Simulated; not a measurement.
Some values are withheld and marked by numbers in brackets.

```cif
data_bh2n
_symmetry_space_group_name_H-M 'P 1'
_symmetry_Int_Tables_number 1
_cell_length_a 2.5835
_cell_length_b 2.5835
_cell_length_c 20.7478
_cell_angle_alpha 90.000
_cell_angle_beta 90.000
_cell_angle_gamma 120.000
_cell_volume 119.93
loop_
_atom_site_label
_atom_site_type_symbol
_atom_site_fract_x
_atom_site_fract_y
_atom_site_fract_z
_atom_site_occupancy
H1 H 0.66667 0.33333 0.43378 1
N2 N 0.66667 0.33333 0.48362 1
B3 B 0.33333 0.66667 0.50850 1
H4 H 0.33333 0.66667 0.56622 1
_calc_subject 'H-BN-H chair monolayer in a perpendicular field'
_calc_method 'plane-wave DFT, PBE-D3(BJ), built-in PAW (and 1 further level or step)'
_calc_program 'unnamed code'
_calc_settings_of_one_run 'cutoff 420 eV, 18×18×1 k-mesh, smearing width 0.02585 eV, 1 layers, stack H-BN-H chair monolayer'
_calc_cost '4 runs, 10 s in all on 2 threads of AMD EPYC 9R45, shared host (the runs of this entry)'
_calc_notes 'The program’s warnings: xc potential rough in thin density. Semilocal functionals give gaps that are too small, and excitons are not included.'
_calc_gap_without_field '2.85 eV'
_calc_ionisation_energy_upper_face '8.20 eV'
_calc_electron_affinity_upper_face '5.35 eV'
_calc_step_between_the_vacuum_levels '[1]'
_calc_equivalent_conductor_thickness_atoms_held '3.44 Å'
```

**Question.** What are the withheld values?

[1] step between the vacuum levels (H-BN-H chair monolayer): 4.44 eV. The two faces differ: the vacuum level above lies 4.44 eV higher than the one below.

[Logs are printed without paths, hosts, clocks, repeated set-up lines and the standing remarks that a program may print on its own settings, such as how far it seeks lower states.]

[Hosts, paths, dates, database ids (printed as entryN), source tags and the programs' standing remarks are cut or masked in the printed files.]

[Maps of the electrostatic potential energy from the program leave out the sawtooth potential of an applied field or a dipole correction, so their vacuum need not be flat; planar profiles and work functions include it.]
